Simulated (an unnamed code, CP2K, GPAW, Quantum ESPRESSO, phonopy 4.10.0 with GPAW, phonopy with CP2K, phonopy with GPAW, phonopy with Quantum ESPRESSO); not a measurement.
# Si3Rh (Pm-3m): zone-centre modes from displaced atoms, part 2 of 3

Aim: the zone-centre modes of Si3Rh (Pm-3m) from the forces on displaced atoms, in more than one program.

Quantum ESPRESSO 7.5; DFT LDA, plane waves, GBRV ultrasoft pseudopotentials (first level; the others are named where they enter).

So far, highest optical zone-centre mode (no LO-TO term) (cm⁻¹): step 5 (from forces to phonons, Quantum ESPRESSO LDA (own cell)) 275.

The structure was built from a prototype and need not be the compound's stable phase.

## (7) Displaced cells, GPAW LDA (own cell)

Level of this step: DFT LDA, scalar-relativistic, plane waves, GPAW PAW setups (GPAW).

Input file forces.py:

```python
import os
import numpy as np
from ase.io import read, write
from gpaw import GPAW, PW, FermiDirac
from glob import glob
from ase.parallel import parprint, world

def calculator(label):
    return GPAW(mode=PW(500), xc='LDA', kpts={'size': (12, 12, 12), 'gamma': True}, occupations=FermiDirac(0.1),
                convergence={'forces': 1e-4, 'density': 1e-7}, maxiter=200, txt=label + '.txt')

forces = []
for name in sorted(glob('POSCAR-*')):
    atoms = read(name, format='vasp')
    atoms.calc = calculator(name.replace('POSCAR', 'disp'))
    forces.append(atoms.get_forces())
    parprint(name, 'energy', round(atoms.get_potential_energy(), 6), 'eV  largest force', round(float(abs(forces[-1]).max()), 5), 'eV/A', flush=True)
if world.rank == 0:
    np.save('forces.npy', np.array(forces))
```

Input file POSCAR:

```
Rh Si
 1.0000000000000000
     3.7850299000000018    0.0000000000000000    0.0000000000000000
     0.0000000000000000    3.7850299000000018    0.0000000000000000
     0.0000000000000000    0.0000000000000000    3.7850299000000018
 Rh  Si 
   1   3
Direct
  0.0000000000000000  0.0000000000000000  0.0000000000000000
  0.0000000000000000  0.4999999999999999  0.4999999999999999
  0.4999999999999999  0.0000000000000000  0.4999999999999999
  0.4999999999999999  0.4999999999999999  0.0000000000000000
```

Input file displace.py:

```python
import phonopy
from phonopy.interface.calculator import read_crystal_structure, write_supercells_with_displacements

cell, info = read_crystal_structure('POSCAR', interface_mode='vasp')
ph = phonopy.Phonopy(cell, supercell_matrix=[1, 1, 1], primitive_matrix='P')
ph.generate_displacements(distance=0.02)
write_supercells_with_displacements('vasp', ph.supercell, ph.supercells_with_displacements)
ph.save('phonopy_disp.yaml')
print(len(ph.supercells_with_displacements), 'displaced supercells of', len(ph.supercell), 'atoms')
```

The run is started by

```sh
$ python displace.py
$ mpirun -n 4 gpaw python forces.py
```

What it wrote:

```text
POSCAR-001 energy -26.110989 eV  largest force 0.07678 eV/A
POSCAR-002 energy -26.110113 eV  largest force 0.0543 eV/A
```

Worked out from the results:

```yaml
net_force_left_over_by_displaced_cell: 0, 0 eV/Å
```

The largest force components lie between 0.054 and 0.077 eV/Å.

## (8) From forces to phonons, GPAW LDA (own cell)

Input file phonons.py:

```python
import numpy as np
import phonopy

ph = phonopy.load('phonopy_disp.yaml', produce_fc=False, is_nac=False)
f = np.load('forces.npy')
ph.forces = f - f.mean(axis=1, keepdims=True)
ph.produce_force_constants()
ph.symmetrize_force_constants()
ph.run_qpoints([[0, 0, 0]])
print('THz', np.round(ph.qpoints.frequencies[0], 3))
ph.set_irreps([0, 0, 0], degeneracy_tolerance=0.05)
ph.show_irreps()
```

The run is started by

```sh
$ python phonons.py
```

What it wrote:

```text
THz [-4.506 -4.506 -4.506 -0.     0.     0.     2.001  2.001  2.001  8.119
  8.119  8.119]

-------------------------------
  Irreducible representations
-------------------------------
q-point: [0. 0. 0.]
Point group: m-3m
Point group at q-point: m-3m

Original rotation matrices:

     1         2         3         4         5         6
 --------  --------  --------  --------  --------  --------
  1  0  0  -1  0  0   0 -1  0   0  1  0  -1  0  0   1  0  0
  0  1  0   0 -1  0   1  0  0  -1  0  0   0 -1  0   0  1  0
  0  0  1   0  0 -1   0  0  1   0  0 -1   0  0  1   0  0 -1

     7         8         9        10        11        12
 --------  --------  --------  --------  --------  --------
  0  1  0   0 -1  0   1  0  0  -1  0  0   0 -1  0   0  1  0
 -1  0  0   1  0  0   0 -1  0   0  1  0  -1  0  0   1  0  0
  0  0  1   0  0 -1   0  0 -1   0  0  1   0  0 -1   0  0  1

    13        14        15        16        17        18
 --------  --------  --------  --------  --------  --------
 -1  0  0   1  0  0   0  1  0   0 -1  0   0  0  1   0  0 -1
  0  1  0   0 -1  0   1  0  0  -1  0  0   1  0  0  -1  0  0
  0  0 -1   0  0  1   0  0 -1   0  0  1   0  1  0   0 -1  0

    19        20        21        22        23        24
 --------  --------  --------  --------  --------  --------
  0  0  1   0  0 -1   0  0  1   0  0 -1   0  0  1   0  0 -1
  0 -1  0   0  1  0  -1  0  0   1  0  0   0  1  0   0 -1  0
  1  0  0  -1  0  0   0 -1  0   0  1  0  -1  0  0   1  0  0

    25        26        27        28        29        30
 --------  --------  --------  --------  --------  --------
  0  0 -1   0  0  1   0  0 -1   0  0  1   0  0 -1   0  0  1
  1  0  0  -1  0  0   0 -1  0   0  1  0  -1  0  0   1  0  0
  0 -1  0   0  1  0  -1  0  0   1  0  0   0  1  0   0 -1  0

    31        32        33        34        35        36
 --------  --------  --------  --------  --------  --------
  0  0 -1   0  0  1   0  1  0   0 -1  0   1  0  0  -1  0  0
[...]
37        38        39        40        41        42
 --------  --------  --------  --------  --------  --------
[...]
43        44        45        46        47        48
 --------  --------  --------  --------  --------  --------
[...]
Transformation matrix:

 1.000  0.000  0.000
 0.000  1.000  0.000
 0.000  0.000  1.000

Rotation matrices after transformation matrix:

     E         i        C4        S4       C4^2       sgh
 --------  --------  --------  --------  --------  --------
[...]
C4        S4       C4^2       sgh       C2        sgd
 --------  --------  --------  --------  --------  --------
[...]
C4^2       sgh       C2        sgd       C3        S6
 --------  --------  --------  --------  --------  --------
[...]
C2        sgd       C3        S6        C4        S4
 --------  --------  --------  --------  --------  --------
[...]
C3        S6        C2        sgd       C3        S6
 --------  --------  --------  --------  --------  --------
[...]
C4        S4        C3        S6        C4        S4
 --------  --------  --------  --------  --------  --------
[...]
0  1  0   0 -1  0   0  0  1   0  0 -1   0  0  1   0  0 -1
  1  0  0  -1  0  0   1  0  0  -1  0  0   0 -1  0   0  1  0

    C3        S6        C2        sgd       C3        S6
 --------  --------  --------  --------  --------  --------
  0 -1  0   0  1  0  -1  0  0   1  0  0   0 -1  0   0  1  0
  0  0  1   0  0 -1   0  0  1   0  0 -1   0  0 -1   0  0  1
 -1  0  0   1  0  0   0  1  0   0 -1  0   1  0  0  -1  0  0

    C2        sgd       C3        S6        C4        S4
 --------  --------  --------  --------  --------  --------
 -1  0  0   1  0  0   0  1  0   0 -1  0   1  0  0  -1  0  0
  0  0 -1   0  0  1   0  0 -1   0  0  1   0  0 -1   0  0  1
  0 -1  0   0  1  0  -1  0  0   1  0  0   0  1  0   0 -1  0

Character table:

  1 (  -4.506): T1u
    ( 3,   0.0) ( 3, 180.0) ( 1,   0.0) ( 1, 180.0) ( 1, 180.0) ( 1,   0.0)
    ( 1,   0.0) ( 1, 180.0) ( 1, 180.0) ( 1,   0.0) ( 1, 180.0) ( 1,   0.0)
    ( 1, 180.0) ( 1,   0.0) ( 1, 180.0) ( 1,   0.0) ( 0,   0.0) ( 0,   0.0)
    ( 1, 180.0) ( 1,   0.0) ( 0,   0.0) ( 0,   0.0) ( 1,   0.0) ( 1, 180.0)
    ( 0,   0.0) ( 0,   0.0) ( 1, 180.0) ( 1,   0.0) ( 0,   0.0) ( 0,   0.0)
    ( 1,   0.0) ( 1, 180.0) ( 0,   0.0) ( 0,   0.0) ( 1,   0.0) ( 1, 180.0)
    ( 0,   0.0) ( 0,   0.0) ( 1, 180.0) ( 1,   0.0) ( 0,   0.0) ( 0,   0.0)
    ( 1, 180.0) ( 1,   0.0) ( 0,   0.0) ( 0,   0.0) ( 1,   0.0) ( 1, 180.0)

  4 (  -0.000): T1u
    ( 3,   0.0) ( 3, 180.0) ( 1,   0.0) ( 1, 180.0) ( 1, 180.0) ( 1,   0.0)
    ( 1,   0.0) ( 1, 180.0) ( 1, 180.0) ( 1,   0.0) ( 1, 180.0) ( 1,   0.0)
    ( 1, 180.0) ( 1,   0.0) ( 1, 180.0) ( 1,   0.0) ( 0,   0.0) ( 0,   0.0)
    ( 1, 180.0) ( 1,   0.0) ( 0,   0.0) ( 0,   0.0) ( 1,   0.0) ( 1, 180.0)
    ( 0,   0.0) ( 0,   0.0) ( 1, 180.0) ( 1,   0.0) ( 0,   0.0) ( 0,   0.0)
    ( 1,   0.0) ( 1, 180.0) ( 0,   0.0) ( 0,   0.0) ( 1,   0.0) ( 1, 180.0)
    ( 0,   0.0) ( 0,   0.0) ( 1, 180.0) ( 1,   0.0) ( 0,   0.0) ( 0,   0.0)
    ( 1, 180.0) ( 1,   0.0) ( 0,   0.0) ( 0,   0.0) ( 1,   0.0) ( 1, 180.0)

  7 (   2.001): T2u
[...]
10 (   8.119): T1u
    ( 3,   0.0) ( 3, 180.0) ( 1,   0.0) ( 1, 180.0) ( 1, 180.0) ( 1,   0.0)
    ( 1,   0.0) ( 1, 180.0) ( 1, 180.0) ( 1,   0.0) ( 1, 180.0) ( 1,   0.0)
    ( 1, 180.0) ( 1,   0.0) ( 1, 180.0) ( 1,   0.0) ( 0,   0.0) ( 0,   0.0)
    ( 1, 180.0) ( 1,   0.0) ( 0,   0.0) ( 0,   0.0) ( 1,   0.0) ( 1, 180.0)
    ( 0,   0.0) ( 0,   0.0) ( 1, 180.0) ( 1,   0.0) ( 0,   0.0) ( 0,   0.0)
    ( 1,   0.0) ( 1, 180.0) ( 0,   0.0) ( 0,   0.0) ( 1,   0.0) ( 1, 180.0)
    ( 0,   0.0) ( 0,   0.0) ( 1, 180.0) ( 1,   0.0) ( 0,   0.0) ( 0,   0.0)
    ( 1, 180.0) ( 1,   0.0) ( 0,   0.0) ( 0,   0.0) ( 1,   0.0) ( 1, 180.0)
```

Numbers from this step:

| Item | Value |
| --- | --- |
| highest optical zone-centre mode (no LO-TO term) | 270.8 cm⁻¹ |
| lowest optical zone-centre mode | -150.3 cm⁻¹ |

No LO-TO term; unit eigenvectors of the mass-weighted matrix. The modes at Γ (shares of kinetic energy by element, %) (negative means imaginary):

```tsv
mode	frequency (cm⁻¹)	symmetry	Rh %	Si %
1	-150.3	T1u	41	59
2	-150.3	T1u	41	59
3	-150.3	T1u	41	59
4	0.0	T1u	55	45
5	0.0	T1u	55	45
6	0.0	T1u	55	45
7	66.7	T2u	0	100
8	66.7	T2u	0	100
9	66.7	T2u	0	100
10	270.8	T1u	4	96
11	270.8	T1u	4	96
12	270.8	T1u	4	96
```

Displacements in mode 3 (-150.3 cm⁻¹), the largest set to 1:
```
Rh1  0.05 -0.06 -0.50
Si2 -0.09  0.05  0.42
Si3 -0.04  0.11  0.42
Si4 -0.04  0.05  1.00
```

Displacements in mode 12 (270.8 cm⁻¹), the largest set to 1:
```
Rh1  0.00  0.03  0.17
Si2  0.00 -0.12 -0.81
Si3  0.00  0.15 -0.81
Si4  0.00 -0.12  1.00
```

The highest optical mode goes from 275 cm⁻¹ in the first level to 271 cm⁻¹, in a cell 0.9 % larger, which alone would push it that way.

## (9) Side by side: Quantum ESPRESSO LDA GBRV ultrasoft 40 (own cell) and GPAW LDA 500 (own cell)

Both runs label their modes, so like is set beside like.

Worked out from the results:

| Item | Value |
| --- | --- |
| root-mean-square difference | 5.71 cm⁻¹ |
| largest difference | 8.95 cm⁻¹ |

Optical modes, paired by symmetry label. Frequencies side by side, by row:

```tsv
q (reciprocal lattice)	mode	Quantum ESPRESSO LDA GBRV ultrasoft 40 (own cell) (cm⁻¹)	GPAW LDA 500 (own cell) (cm⁻¹)
0 0 0	1	-150	-150.3
0 0 0	2	-150	-150.3
0 0 0	3	-150	-150.3
0 0 0	7	75.69	66.74
0 0 0	8	75.69	66.74
0 0 0	9	75.69	66.74
0 0 0	10	275	270.8
0 0 0	11	275	270.8
0 0 0	12	275	270.8
```

The largest difference on the solved modes is 8.9 cm⁻¹, 3.3 % of the first level's highest frequency, on a mode that goes from 76 to 67 cm⁻¹.

## (10) The level's own cell, CP2K PBEsol DZVP-MOLOPT-SR-GTH

A level has its own equilibrium cell, which is sought here; levels that aren't relaxed below take the first one's cell. Gaussian orbitals (DZVP-MOLOPT-SR-GTH) carry the states and a plane-wave grid the density; both limit the forces.

This step: DFT PBEsol, Gaussian and plane waves, DZVP-MOLOPT-SR-GTH basis, GTH pseudopotentials (CP2K 2026.2).

Input file relax.py:

```python
import os
import numpy as np
from ase.io import read, write
from ase.units import Rydberg
from ase.calculators.cp2k import CP2K
from ase.constraints import FixSymmetry
from ase.optimize import BFGS
from ase.filters import FrechetCellFilter

INP = '''&FORCE_EVAL
 &DFT
  &XC
   &XC_FUNCTIONAL 
    &PBE
     PARAMETRIZATION PBESOL
    &END
   &END
  &END
  &MGRID
   REL_CUTOFF 60
  &END
  &QS
   EPS_DEFAULT 1E-12
  &END
  &KPOINTS
   SCHEME MONKHORST-PACK 12 12 12
   GAMMA_CENTERED T
  &END
  &SCF
   EPS_SCF 2E-8
   SCF_GUESS ATOMIC
   ADDED_MOS 8
   &DIAGONALIZATION
   &END
   &MIXING
    METHOD BROYDEN_MIXING
    ALPHA 0.2
    NBUFFER 10
   &END
   &SMEAR
    METHOD FERMI_DIRAC
    ELECTRONIC_TEMPERATURE 1160
   &END
  &END
 &END
&END'''

def calculator(label):
    return CP2K(command='mpirun -n 4 cp2k.psmp -s', label=label, xc=None, basis_set='DZVP-MOLOPT-SR-GTH', basis_set_file='BASIS_MOLOPT',
                potential_file='GTH_POTENTIALS', pseudo_potential='GTH-PBE', cutoff=800 * Rydberg, max_scf=200,
                stress_tensor=True, print_level='MEDIUM', inp=INP)

atoms = read('POSCAR')
atoms.set_constraint(FixSymmetry(atoms, symprec=1e-3))
atoms.calc = calculator('relax')
opt = BFGS(FrechetCellFilter(atoms), trajectory='relax.traj')
if not opt.run(fmax=0.002, steps=80):
    raise RuntimeError('relaxation not converged')
print('cell', atoms.cell.cellpar().round(4), 'volume per atom', round(atoms.get_volume() / len(atoms), 4))
```

Input file POSCAR:

```
Rh Si
 1.0000000000000000
     3.7736448999999994    0.0000000000000000    0.0000000000000000
     0.0000000000000000    3.7736448999999994    0.0000000000000000
     0.0000000000000000    0.0000000000000000    3.7736448999999994
 Rh  Si 
   1   3
Direct
  0.0000000000000000  0.0000000000000000  0.0000000000000000
  0.0000000000000000  0.5000000000000000  0.5000000000000000
  0.5000000000000000  0.0000000000000000  0.5000000000000000
  0.5000000000000000  0.5000000000000000  0.0000000000000000
```

The run is started by

```sh
$ python relax.py
```

What it wrote:

```text
[clock times left out]
Step          Energy          fmax
BFGS:    0    -3320.308535        0.392233
BFGS:    1    -3320.314675        0.338329
BFGS:    2    -3320.332913        0.010391
BFGS:    3    -3320.332931        0.000295
cell [ 3.8134  3.8134  3.8134 90.     90.     90.    ] volume per atom 13.8633
```

Relaxation path:

```tsv
step	energy less that of the first step (eV)	volume (Å³)
1	0.0000	53.74
2	-0.0061	53.96
3	-0.0244	55.41
4	-0.0244	55.45
```

```tsv
conventional cell, symmetrised	before	after	change
a (Å)	3.774	3.813	+1.1 %
b (Å)	3.774	3.813	+1.1 %
c (Å)	3.774	3.813	+1.1 %
volume (Å³/atom)	13.43	13.86	+3.2 %
```

Final coordinates:

```cif
data_structure
_symmetry_space_group_name_H-M 'P 1'
_symmetry_Int_Tables_number 1
_cell_length_a 3.8134
_cell_length_b 3.8134
_cell_length_c 3.8134
_cell_angle_alpha 90.000
_cell_angle_beta 90.000
_cell_angle_gamma 90.000
_cell_volume 55.45
loop_
_atom_site_label
_atom_site_type_symbol
_atom_site_fract_x
_atom_site_fract_y
_atom_site_fract_z
_atom_site_occupancy
Rh1 Rh 0.00000 0.00000 0.00000 1
Si2 Si 0.00000 0.50000 0.50000 1
Si3 Si 0.50000 0.00000 0.50000 1
Si4 Si 0.50000 0.50000 0.00000 1
```

Numbers from this step:

| Property | Result |
| --- | --- |
| volume per atom | 13.86 Å³ |

Its volume is 3.2 % above that of the first level.

## (11) Displaced cells, CP2K PBEsol DZVP-MOLOPT-SR-GTH (own cell)

Input file forces.py:

```python
import os
import numpy as np
from ase.io import read, write
from ase.units import Rydberg
from ase.calculators.cp2k import CP2K
from glob import glob

INP = '''&FORCE_EVAL
 &DFT
  &XC
   &XC_FUNCTIONAL 
    &PBE
     PARAMETRIZATION PBESOL
    &END
   &END
  &END
  &MGRID
   REL_CUTOFF 60
  &END
  &QS
   EPS_DEFAULT 1E-12
  &END
  &KPOINTS
   SCHEME MONKHORST-PACK 12 12 12
   GAMMA_CENTERED T
  &END
  &SCF
   EPS_SCF 2E-8
   SCF_GUESS ATOMIC
   ADDED_MOS 8
   &DIAGONALIZATION
   &END
   &MIXING
    METHOD BROYDEN_MIXING
    ALPHA 0.2
    NBUFFER 10
   &END
   &SMEAR
    METHOD FERMI_DIRAC
    ELECTRONIC_TEMPERATURE 1160
   &END
  &END
 &END
&END'''

def calculator(label):
    return CP2K(command='mpirun -n 4 cp2k.psmp -s', label=label, xc=None, basis_set='DZVP-MOLOPT-SR-GTH', basis_set_file='BASIS_MOLOPT',
                potential_file='GTH_POTENTIALS', pseudo_potential='GTH-PBE', cutoff=800 * Rydberg, max_scf=200,
                stress_tensor=False, print_level='MEDIUM', inp=INP)

forces = []
for name in sorted(glob('POSCAR-*')):
    atoms = read(name, format='vasp')
    atoms.calc = calculator(name.replace('POSCAR', 'disp'))
    forces.append(atoms.get_forces())
    print(name, 'energy', round(atoms.get_potential_energy(), 6), 'eV  largest force', round(float(abs(forces[-1]).max()), 5), 'eV/A', flush=True)
    atoms.calc.close()
np.save('forces.npy', np.array(forces))
```

Input file POSCAR:

```
Rh Si
 1.0000000000000000
     3.8133692000000008    0.0000000000000000    0.0000000000000000
     0.0000000000000000    3.8133692000000008    0.0000000000000000
     0.0000000000000000    0.0000000000000000    3.8133692000000008
 Rh  Si 
   1   3
Direct
  0.0000000000000000  0.0000000000000000  0.0000000000000000
  0.0000000000000000  0.5000000000000000  0.5000000000000000
  0.5000000000000000  0.0000000000000000  0.5000000000000000
  0.5000000000000000  0.5000000000000000  0.0000000000000000
```

displace.py is that of step 7.

The run is started by

```sh
$ python displace.py
$ python forces.py
```

What it wrote:

```text
POSCAR-001 energy -3320.333334 eV  largest force 0.07749 eV/A
POSCAR-002 energy -3320.3325 eV  largest force 0.05481 eV/A
```

Worked out from the results:

| Property | Result |
| --- | --- |
| net force left over, by displaced cell | 2.00e-5, 2.00e-5 eV/Å |

The largest force components lie between 0.055 and 0.077 eV/Å.

(Part 2 of 3 ends here.)

[Host names and launcher messages were left out of these logs when they were recorded.]

[Logs are printed without paths, hosts, clocks, repeated set-up lines and the standing remarks that a program may print on its own settings, such as how far it seeks lower states.]

[Hosts, paths, dates, database ids (printed as entryN), source tags and the programs' standing remarks are cut or masked in the printed files.]
